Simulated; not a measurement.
Two G0W0 runs on MoSSe/MoSSe/MoSSe (multilayer of trigonal-prismatic sheets).

The cell holds 9 atoms: 3 Mo, 3 S and 3 Se. Its edges and angles: a = 3.213 Å, b = 3.213 Å, c = 54.500 Å, α = 90.0°, β = 90.0°, γ = 120.0°. Regions: layer 1 (MoSSe), 3 atoms (1 Mo, 1 S and 1 Se); layer 2 (MoSSe), 3 atoms (1 Mo, 1 S and 1 Se); layer 3 (MoSSe), 3 atoms (1 Mo, 1 S and 1 Se). Vacuum lies along c.

```xyz
9
Lattice="3.2135 0.0000 0.0000 -1.6067 2.7830 0.0000 0.0000 0.0000 54.5000" Properties=species:S:1:pos:R:3
Mo    0.0000    1.8553   21.1292
S     1.6067    0.9277   22.6622
Se    1.6067    0.9277   19.4197
Mo    1.6067    0.9277   27.3442
S     0.0000    1.8553   28.8765
Se    0.0000    1.8553   25.6364
Mo    0.0000    1.8553   33.5460
S     1.6067    0.9277   35.0803
Se    1.6067    0.9277   31.8370
```

The structure was relaxed with PBE-D3(BJ). The runs that relaxed it are not among those shown.

The first (start PBE, 9×9×1 mesh, 648 empty bands, screening to 70 eV, PAW set soft_1 files; 1 × NVIDIA H100 80GB HBM3 (shared by 6 runs) with 2 threads of AMD EPYC 7R13 (Zen 3), shared host) gave, on its mesh: starting gap 0.24 eV, G0W0 gap 0.74 eV, mean of 1 + 4πα/V (set by the cell height) 4.56, 4.9 min.

Question: The second changes empty bands from 648 to 259 and screening cutoff (eV) from 70.0 to 38. What does it give?

It gave: starting gap 0.24 eV, G0W0 gap 0.69 eV, mean of 1 + 4πα/V (set by the cell height) 4.59, 55 s. The G0W0 gap moves by −0.05 eV, −0.0001 eV from the start and −0.05 eV from the correction.

Limits: not at the basis limit; coarse mesh for a sheet; no spin-orbit coupling.

[Paths, hosts, dates, memory and timing lines, banners, echoed tables and standing remarks are left out of the program output.]

[Logs are printed without paths, hosts, clocks, repeated set-up lines and the standing remarks that a program may print on its own settings, such as how far it seeks lower states.]

[Runs of the session that timed out or met a known fault of the program may be left out.]

[Cells called generated may have been cut or substituted from an entry of the Crystallography Open Database or the Materials Project.]

[Hosts, paths, dates, database ids (printed as entryN), source tags and the programs' standing remarks are cut or masked in the printed files.]
